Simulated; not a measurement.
Computed results, one entry a study. Some values are withheld and marked by numbers in brackets.

**How Y(0001) screens a field**

The cell holds 5 atoms: 5 Y. Its edges and angles: a = 3.650 Å, b = 3.650 Å, c = 29.468 Å, α = 90.0°, β = 90.0°, γ = 60.0°. Vacuum lies along c.

```xyz
5
Lattice="3.6500 0.0000 0.0000 1.8250 3.1610 0.0000 0.0000 0.0000 29.4683" Properties=species:S:1:pos:R:3
Y     0.0000    0.0000    9.0000
Y     3.6500    2.1073   11.8671
Y     0.0000    0.0000   14.7341
Y     3.6500    2.1073   17.6012
Y     0.0000    0.0000   20.4683
```

```yaml
method: plane-wave DFT, PBE, built-in PAW (and 1 further level or step)
program: unnamed code
settings_of_one_run: cutoff 420 eV, 18×18×1 k-mesh, smearing width 0.1 eV, metal Y, face 0001, 5 layers
cost: 9 runs, 5.9 min in all on 2 threads of Arm Neoverse V1, shared host (the runs of this entry)
notes: The program’s warnings: xc potential rough in thin density. The atoms are held at bulk positions with the tabulated experimental lattice constant.
work_function: 3.37 eV
image_plane_upper_face: [1]
induced_electrons_on_the_upper_face_over_eps_0e: -1.00
equivalent_conductor_thickness_p_eps_0ae: 16.9 Å
inner_field_over_outer_field: -0.00284
```

**Question.** What are the withheld values?

[1] image plane, upper face (Y(0001)): 2.70 Å. The induced charge has its centre 2.70 Å outside the outermost atoms; this is the plane from which a capacitor's gap or an image potential counts.

[Logs are printed without paths, hosts, clocks, repeated set-up lines and the standing remarks that a program may print on its own settings, such as how far it seeks lower states.]

[Hosts, paths, dates, database ids (printed as entryN), source tags and the programs' standing remarks are cut or masked in the printed files.]

[Maps of the electrostatic potential energy from the program leave out the sawtooth potential of an applied field or a dipole correction, so their vacuum need not be flat; planar profiles and work functions include it.]
